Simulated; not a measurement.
# Metal on semiconductor: SiC/WS2/ZrN, part 5 of 5

Is SiC/WS2/ZrN a contact for electrons or for holes? The semiconductor is SiC zinc blende(111), undoped, with its far face capped by hydrogen, and the metal is ZrN rock salt(111), with WS2 3R layers between them (two layers in the relaxed core). After relaxation the nearest pair at the metal is Zr–S at 2.80 Å, at a slant. The common net has a side of 3.097 Å, which strains the semiconductor by +0.0 %, the layer between by -2.3 % and the metal by -4.8 %, against typed lattice constants near PBE's. The first steps treat the bulk crystals alone.

PBE+D3(BJ) DFT, plane waves, PAW files (the session's first sound run).

So far. Step 7 (The contact's transmission, atomic planes in the …): The semiconductor's channels close between -1.20 and +0.20 eV. In the worse lead the potential repeats within 42 meV, which the program flags as too much for a lead, so the metal lead, which has this step, is on the short side. At one or more of this run's solves the program warned of density in the dipole ramp over its bound, where dipole, forces and levels can be off.

### Step 9. The first cell with another functional

This step: LDA DFT, plane waves, PAW files; ballistic transmission by layer matching between semi-infinite leads.

System of this step: SiC/WS2/ZrN. The cell holds 31 atoms: 7 C, 7 Si, 2 S, 1 W, 7 Zr, 6 N and 1 H. Its edges and angles: a = 3.097 Å, b = 3.097 Å, c = 54.969 Å, α = 90.0°, β = 90.0°, γ = 120.0°. Regions: left electrode, 14 atoms (7 C and 7 Si); barrier, 3 atoms (2 S and 1 W); right electrode, 13 atoms (7 Zr and 6 N). Vacuum lies along c.

The first cell is run again with another functional of like gap, which tests the alignment more than the gap.

input.yaml reads:

```yaml
crystal:
  lattice:
    - [3.097, 0.0, 0.0]
    - [-1.5485, 2.6820806755, 0.0]
    - [0.0, 0.0, 54.9685804979]
  atoms:
    - { symbol: C, position: [0.66666667, 0.33333333, 0.1473569069] }
    - { symbol: Si, position: [0.0, 0.0, 0.1586838946] }
    - { symbol: C, position: [0.0, 0.0, 0.1929712607] }
    - { symbol: Si, position: [0.33333333, 0.66666667, 0.2042982483] }
    - { symbol: C, position: [0.33333333, 0.66666667, 0.2385856144] }
    - { symbol: Si, position: [0.66666667, 0.33333333, 0.2499126021] }
    - { symbol: C, position: [0.66666667, 0.33333333, 0.2841999681] }
    - { symbol: Si, position: [0.0, 0.0, 0.2955269558] }
    - { symbol: C, position: [0.0, 0.0, 0.3298143219] }
    - { symbol: Si, position: [0.33333333, 0.66666667, 0.3411413095] }
    - { symbol: C, position: [0.33333333, 0.66666667, 0.3754286756] }
    - { symbol: Si, position: [0.66666667, 0.33333333, 0.3867556633] }
    - { symbol: C, position: [0.66666667, 0.33333333, 0.4212599427] }
    - { symbol: Si, position: [0.0, 0.0, 0.4318324624] }
    - { symbol: S, position: [0.33333333, 0.66666667, 0.4754412116] }
    - { symbol: W, position: [0.0, 0.0, 0.5052159229] }
    - { symbol: S, position: [0.33333333, 0.66666667, 0.5366957507] }
    - { symbol: Zr, position: [0.66666667, 0.33333333, 0.5759333674] }
    - { symbol: "N", position: [0.0, 0.0, 0.6008545645] }
    - { symbol: Zr, position: [0.33333333, 0.66666667, 0.625080717] }
    - { symbol: "N", position: [0.66666667, 0.33333333, 0.6498380977] }
    - { symbol: Zr, position: [0.0, 0.0, 0.6745954785] }
    - { symbol: "N", position: [0.33333333, 0.66666667, 0.6993528593] }
    - { symbol: Zr, position: [0.66666667, 0.33333333, 0.7241102401] }
    - { symbol: "N", position: [0.0, 0.0, 0.7488676209] }
    - { symbol: Zr, position: [0.33333333, 0.66666667, 0.7736250017] }
    - { symbol: "N", position: [0.66666667, 0.33333333, 0.7983823825] }
    - { symbol: Zr, position: [0.0, 0.0, 0.8231397633] }
    - { symbol: "N", position: [0.33333333, 0.66666667, 0.8478971441] }
    - { symbol: Zr, position: [0.66666667, 0.33333333, 0.8726545249] }
    - { symbol: H, position: [0.66666667, 0.33333333, 0.1273454751] }
kpoints:
  mp_grid: { grid: [12, 12, 1] }
scf:
  occupations: { method: fermi_dirac, width: 0.1 }
  max_iter: 150
hamiltonian:
  xc: lda
efield:
  axis: 3
  dipole_correction: true
output:
  transmission:
    kmesh: [18, 18]
    e_range: [-2.5, 2.5]
    de: 0.05
    leads: [[5, 7], [23, 25]]
  dos: { projected: true, e_range: [-6, 5], de: 0.05 }
  write_potential: true
  write_density: true
  volumetric_format: npy
```

On the command line:

```sh
dft run input.yaml --threads 4 --pin off --max-ram 16384MiB --backend cpu --events-out ev --progress --plain --runs-dir out
```

Numbers of over 12 decimals in the logs are rounded to 6 here.

What it wrote:

```text
[...]
Crystal: 31 atoms, lattice volume = 456.591 Å³
Basis set: ecut = 420 eV, 8895 PW (Γ)
Bands: 130, of which v1, the nominal top of the filled ones, is band 99 counted from 1 (98 counted from 0)
Symmetry: 6 space group operations
[...]
k-points: 19 of 144 (time reversal used)
[...]
SCF iter   1: F=—  HF=-48659.603661 eV  |F-HF|=—  |Δ(HF+E_count)|=         —  Δρ=1.16e-2  dr2=3.90e1  ethr=1.77e-3  p=-0.143 e·Å  D=-5.66e-2 V/Å  ΔV_dip=3.11 eV  dr2_dipole=3.14e-2  V_vac-E_F(+/−)=5.59/2.55 eV  ⟨swp⟩=8.1  Hψ=12672  notcnv=0  defer=25
[...]
SCF iter  19: F=-48659.098367 eV  HF=-48659.098367 eV  |F-HF|=5.93e-8  |Δ(HF+E_count)|=   1.30e-9  Δρ=1.30e-6  dr2=5.29e-8  ethr=5.08e-11  p=-0.069 e·Å  D=-2.75e-2 V/Å  ΔV_dip=1.51 eV  dr2_dipole=1.40e-8  V_vac-E_F(+/−)=4.66/3.18 eV  ⟨swp⟩=17.2  Hψ=7621  notcnv=0
[...]
SCF 1 converged in 19 iterations: F = -48659.098367 eV  dr2 = 5.29e-8
[...]
transmission: 185 of 1850 steps passed
transmission: 370 of 1850 steps passed
[...]
transmission: 1850 of 1850 steps passed
[...]
SCF converged after 19 iterations
Free energy (F): -48659.098367 eV
[...]
Internal energy: -48658.835617 eV  (E = F + TS)
E sigma→0 (E₀):  -48658.966992 eV
Entropy (-TS):   -0.262751 eV (-8.476 meV/atom)
Fermi energy:    10.204451 eV
Dipole field:    D = -0.027353 V/Å  (p = -0.069020 e·Å, saw-weighted, corrected)
Work function:   Φ+ = 4.6586 eV (in doubt: plateau slope 1.6e-1 eV/Å)   Φ− = 3.1783 eV
[...]
--- Band table (eV; the first three rows and the last of 19) ---
  k-point 0: bands = [... 95 lower, 9.6118, 10.0261, 10.1577, 10.1577, 10.4719, 10.4719, 10.6547, 10.8462, ... 27 higher]
  k-point 1: bands = [... 95 lower, 9.5580, 9.8062, 10.0974, 10.3401, 10.3911, 10.5044, 10.5728, 10.8429, ... 27 higher]
  k-point 2: bands = [... 95 lower, 9.2649, 9.6010, 9.8057, 10.1548, 10.4230, 10.6688, 10.7477, 10.9105, ... 27 higher]
  k-point 18: bands = [... 95 lower, 10.1670, 10.3357, 10.3694, 10.7476, 11.2056, 11.2526, 11.2570, 11.3860, ... 27 higher]
--- Transmission ---
  basis      : 73 plane waves across, 50 finite elements along
  points     : 37, standing for a mesh of 18 x 18
[...]
channels       : 0.000000e0 a spin
[...]
slowest decay  : 0.0907 /Å at (0.5000, 0.0000)
[...]
channels       : 1.240741e0 a spin
[...]
slowest decay  : 0.4374 /Å at (0.3333, 0.3333)
  junction   : crystal 0 to crystal 1, 16.88 to 39.63 Å
    transmission   : 0.000000e0 a spin
[...]
```

Run time: 2.9 min. Hardware: 4 threads of Arm Neoverse V2, shared host; peak memory 2.4 GiB; 11 min of CPU time.

Numbers from this step:

```
free energy                      : -48659.0984 eV
Fermi energy                     : 10.20 eV
potential step in the lower lead : 33.4 meV
potential step in the upper lead : 43.5 meV
```

One spin. The transmission, zone mean by energy, zero at the Fermi level:

```
energy (eV)  transmission, zone mean
     -2.400                   0.0416
     -2.200                  0.00844
     -2.000                   6.1e-4
     -1.800                   5.1e-4
     -1.600                   5.5e-4
     -1.400                   5.2e-5
     -1.200                        0
     -1.000                        0
     -0.800                        0
     -0.600                        0
     -0.400                        0
     -0.200                        0
      0.000                        0
      0.200                   1.6e-5
      0.400                   0.0124
      0.600                  0.00528
      0.800                  0.00354
      1.000                  0.00291
      1.200                  0.00754
      1.400                   0.0173
      1.600                   0.0754
      1.800                    0.202
      2.000                    0.221
      2.100                    0.244
      2.200                    0.210
      2.400                    0.208
```

One spin. Open channels, zone mean against energy, zero at the Fermi level:

```
energy (eV)  lower lead  upper lead
     -2.400        1.28       0.231
     -2.200       0.991       0.324
     -2.000        0.75       0.417
     -1.800       0.565       0.454
     -1.600       0.361       0.583
     -1.400       0.194       0.657
     -1.200      0.0216       0.694
     -1.000           0       0.809
     -0.800           0       0.957
     -0.600           0        1.03
     -0.400           0        1.07
     -0.200           0        1.09
      0.000           0        1.24
      0.200     0.00926        1.35
      0.400      0.0648        1.48
      0.600       0.120        1.52
      0.800       0.139        1.61
      1.000       0.176        1.63
      1.200       0.269        1.59
      1.400       0.306        1.65
      1.600       0.343        1.70
      1.800       0.472        1.69
      2.000       0.528        1.80
      2.200       0.602        2.04
      2.400       0.639        2.09
```

Projected DOS an atom over height of the atomic layer and energy from the Fermi level. Layers: H C Si C Si C Si C Si C Si C Si C Si S W S Zr N Zr N Zr N Zr N Zr N Zr N Zr; projections on atoms miss part of the total, and the computed bands can run out at the top of the range; a column is the mean of 2 neighbouring layers, the last of those left over.

Ten even steps from '_' (0.00 states/eV) to '@' (1.73 states/eV), each cell a mean:
```
__________________::..::::::....
__................============--
..................======++====@@
__............::--==--------==##
____________..::::::========--##
______________..++::--::::::--%%
______________::++----::::::--**
______________..==::--::::::::==
______________..==::....::....--
______________..--==....::....@@
______________::::::__........@@
________________..--..........**
__________________::..__..__..==
............____::..________..::
..::::::::......==______________
::----::--::::..--______________
..--::::----::::==______________
::--::--::--------..::::::::....
..--------::----====--========::
::::::::::::::--==####%%%%%%%%--
....::::::::::----**********%%::
::......::..::::::--========++..
```
Columns: height of the atomic layer (Å) from 7.55 to 48.0 (not evenly spaced); rows upwards: energy from the Fermi level (eV) from -6 to 5.

The semiconductor's channels close between -1.20 and +0.15 eV. In the worse lead the potential repeats within 44 meV, which the program flags as too much for a lead, so the metal lead, which has this step, is on the short side. At one or more of this run's solves the program warned of density in the dipole ramp over its bound, where dipole, forces and levels can be off.

### Step 10. A repeat with changed settings

This step: PBE DFT, plane waves, PAW files; ballistic transmission by layer matching between semi-infinite leads; changed: output.transmission.e_range = [-1, 1], output.transmission.de = 0.1.

This run repeats an earlier one, its twin (the mis run, 3 atomic planes between the electrodes), with two settings changed (output.transmission.e_range, output.transmission.de; files written aside). It is meant to test what the energy window and step decide. Where the input is shown as a difference, that is against the step before, not the twin.

input.yaml, as its differences from that of step 9:

```diff
@@ -43,3 +43,3 @@
 hamiltonian:
-  xc: lda
+  xc: pbe
 efield:
@@ -50,4 +50,4 @@
     kmesh: [18, 18]
-    e_range: [-2.5, 2.5]
-    de: 0.05
+    e_range: [-1, 1]
+    de: 0.1
     leads: [[5, 7], [23, 25]]
```

What it wrote:

```text
[...]
Crystal: 31 atoms, lattice volume = 456.591 Å³
Basis set: ecut = 420 eV, 8895 PW (Γ)
Bands: 130, of which v1, the nominal top of the filled ones, is band 99 counted from 1 (98 counted from 0)
Symmetry: 6 space group operations
[...]
k-points: 19 of 144 (time reversal used)
[...]
SCF iter   1: F=—  HF=-50025.883073 eV  |F-HF|=—  |Δ(HF+E_count)|=         —  Δρ=1.03e-2  dr2=3.46e1  ethr=1.77e-3  p=-0.143 e·Å  D=-5.66e-2 V/Å  ΔV_dip=3.11 eV  dr2_dipole=8.49e-3  V_vac-E_F(+/−)=5.28/2.24 eV  ⟨swp⟩=8.5  Hψ=12851  notcnv=0  defer=30
[...]
SCF iter  20: F=-50025.452847 eV  HF=-50025.452847 eV  |F-HF|=6.20e-8  |Δ(HF+E_count)|=   2.68e-8  Δρ=1.52e-6  dr2=6.70e-8  ethr=5.08e-11  p=-0.069 e·Å  D=-2.72e-2 V/Å  ΔV_dip=1.50 eV  dr2_dipole=9.98e-9  V_vac-E_F(+/−)=4.46/2.99 eV  ⟨swp⟩=15.4  Hψ=9651  notcnv=0
[...]
SCF 1 converged in 20 iterations: F = -50025.452847 eV  dr2 = 6.70e-8
[...]
transmission: 161 of 1591 steps passed
transmission: 321 of 1591 steps passed
[...]
transmission: 1591 of 1591 steps passed
[...]
SCF converged after 20 iterations
Free energy (F): -50025.452847 eV
[...]
Internal energy: -50025.190688 eV  (E = F + TS)
E sigma→0 (E₀):  -50025.321768 eV
Entropy (-TS):   -0.262158 eV (-8.457 meV/atom)
Fermi energy:    10.477441 eV
Dipole field:    D = -0.027150 V/Å  (p = -0.068506 e·Å, saw-weighted, corrected)
Work function:   Φ+ = 4.4555 eV (in doubt: plateau slope 1.6e-1 eV/Å)   Φ− = 2.9870 eV
[...]
--- Band table (eV; the first three rows and the last of 19) ---
  k-point 0: bands = [... 95 lower, 9.9035, 10.3110, 10.4455, 10.4455, 10.7571, 10.7571, 10.9295, 11.1216, ... 27 higher]
  k-point 1: bands = [... 95 lower, 9.8389, 10.1033, 10.3801, 10.6259, 10.6720, 10.7806, 10.8551, 11.1154, ... 27 higher]
  k-point 2: bands = [... 95 lower, 9.5385, 9.8797, 10.0860, 10.4377, 10.6972, 10.9415, 11.0254, 11.1902, ... 27 higher]
  k-point 18: bands = [... 95 lower, 10.4415, 10.6043, 10.6343, 11.0557, 11.4718, 11.5160, 11.5205, 11.6511, ... 27 higher]
--- Transmission ---
  basis      : 73 plane waves across, 43 finite elements along
  points     : 37, standing for a mesh of 18 x 18
[...]
channels       : 0.000000e0 a spin
[...]
slowest decay  : 0.0937 /Å at (0.5000, 0.0000)
[...]
channels       : 1.240741e0 a spin
[...]
slowest decay  : 0.4372 /Å at (0.3333, 0.3333)
  junction   : crystal 0 to crystal 1, 16.88 to 39.63 Å
    transmission   : 0.000000e0 a spin
[...]
```

The job ended after 1.8 min (4 threads; peak memory 2.4 GiB; 7 min of CPU time).

Numbers from this step:

```
free energy                      : -50025.4528 eV
Fermi energy                     : 10.48 eV
potential step in the lower lead : 33.1 meV
potential step in the upper lead : 42.4 meV
```

One spin. Table of transmission, zone mean by energy, zero at the Fermi level:

```csv
energy (eV),"transmission, zone mean"
-1.000,0
-0.900,0
-0.800,0
-0.700,0
-0.600,0
-0.500,0
-0.400,0
-0.300,0
-0.200,0
-0.100,0
0.000,0
0.100,0
0.200,1.4e-5
0.300,6.8e-4
0.400,0.0117
0.500,0.00886
0.600,0.00510
0.700,0.00411
0.800,0.00344
0.900,0.00300
1.000,0.00278
```

One spin. Table of open channels, zone mean by energy, zero at the Fermi level:

```csv
energy (eV),lower lead,upper lead
-1.000,0,0.809
-0.900,0,0.901
-0.800,0,0.957
-0.700,0,0.957
-0.600,0,1.03
-0.500,0,1.03
-0.400,0,1.07
-0.300,0,1.05
-0.200,0,1.09
-0.100,0,1.07
0.000,0,1.24
0.100,0,1.24
0.200,0.00926,1.35
0.300,0.0278,1.43
0.400,0.0648,1.48
0.500,0.0648,1.5
0.600,0.120,1.52
0.700,0.120,1.61
0.800,0.139,1.61
0.900,0.176,1.61
1.000,0.176,1.63
```

Projected DOS an atom over height of the atomic layer and energy from the Fermi level. Layers: H C Si C Si C Si C Si C Si C Si C Si S W S Zr N Zr N Zr N Zr N Zr N Zr N Zr; projections on atoms miss part of the total, and the computed bands can run out at the top of the range; a column is the mean of 2 neighbouring layers, the last of those left over.

Ten even steps from '_' (0.00 states/eV) to '@' (1.72 states/eV), each cell a mean:
```
__________________::::::::::....
__................==============
................::======++==++@@
__............::--====------==##
____________..::::::==========%%
______________..++----::::::--##
______________::++----::::::--++
______________..==::--::::::--==
______________..==::....::....--
______________..--==....::....@@
______________::::::__........@@
________________..--..........**
__________________::..__..__..==
............____....________..::
..::::::::......==______________
::--------::::..--______________
..--::::----::::--______________
::--::--::--------..::::::::..__
..--------::----==----====----::
..::::::::::::--==####%%%%%%%%--
....::::::::::----**##******%%::
::......::..::::::==========++..
```
Columns: height of the atomic layer (Å) from 7.55 to 48.0 (not evenly spaced); rows upwards: energy from the Fermi level (eV) from -6 to 5.

The mean transmission between -1.00 and +1.00 eV (each run's own grid, so a coarse step samples sharp features differently) is 0.00190 against 0.00194 in the twin: a change of -2 %, at 0.64 times the CPU time. At one or more of this run's solves the program warned of density in the dipole ramp over its bound, where dipole, forces and levels can be off.

### Step 11. Summary of results

```
valence edge of the semiconductor lead against the Fermi level, 3 planes    : -1.20 eV
conduction edge of the semiconductor lead against the Fermi level, 3 planes : +0.15 eV
valence edge of the semiconductor lead against the Fermi level, 6 planes    : -1.20 eV
conduction edge of the semiconductor lead against the Fermi level, 6 planes : +0.20 eV
valence edge of the semiconductor lead against the Fermi level, 9 planes    : -1.20 eV
conduction edge of the semiconductor lead against the Fermi level, 9 planes : +0.20 eV
valence edge of the semiconductor lead against the Fermi level, LDA         : -1.20 eV
conduction edge of the semiconductor lead against the Fermi level, LDA      : +0.15 eV
```

In words: The metal's Fermi level lies in the gap of the semiconductor, 0.15 eV under the first conduction channel and 1.20 eV over the last valence one, as read in the lead, away from the contact; bands can bend on the way there. The edges are read from the typed mesh and energy grid, to 0.05 eV at best; the semiconductor's potential still steps by 33 meV a period, so they depend on where the lead is cut. Adding 6 atomic planes to the layer under the metal moves the conduction edge by +0.05 eV, about one grid step or less. LDA moves the edges to -1.20 and +0.15 eV, 1.35 eV apart on the grid against 1.35 eV. The semiconductor is undoped and only a few nanometres thick, with its far face capped by hydrogen. A semilocal functional narrows gaps, and the two barriers add up to the gap, so their sum is too small. No spin-orbit coupling, phonons, disorder or image charges enter; the interfaces are ordered, one cell wide and lattice-matched by strain. Semilocal gaps are too small, which can bring a band edge of the barrier nearer to the Fermi level than it is.

[Logs are printed without paths, hosts, clocks, repeated set-up lines and the standing remarks that a program may print on its own settings, such as how far it seeks lower states.]

[Hosts, paths, dates, database ids (printed as entryN), source tags and the programs' standing remarks are cut or masked in the printed files.]
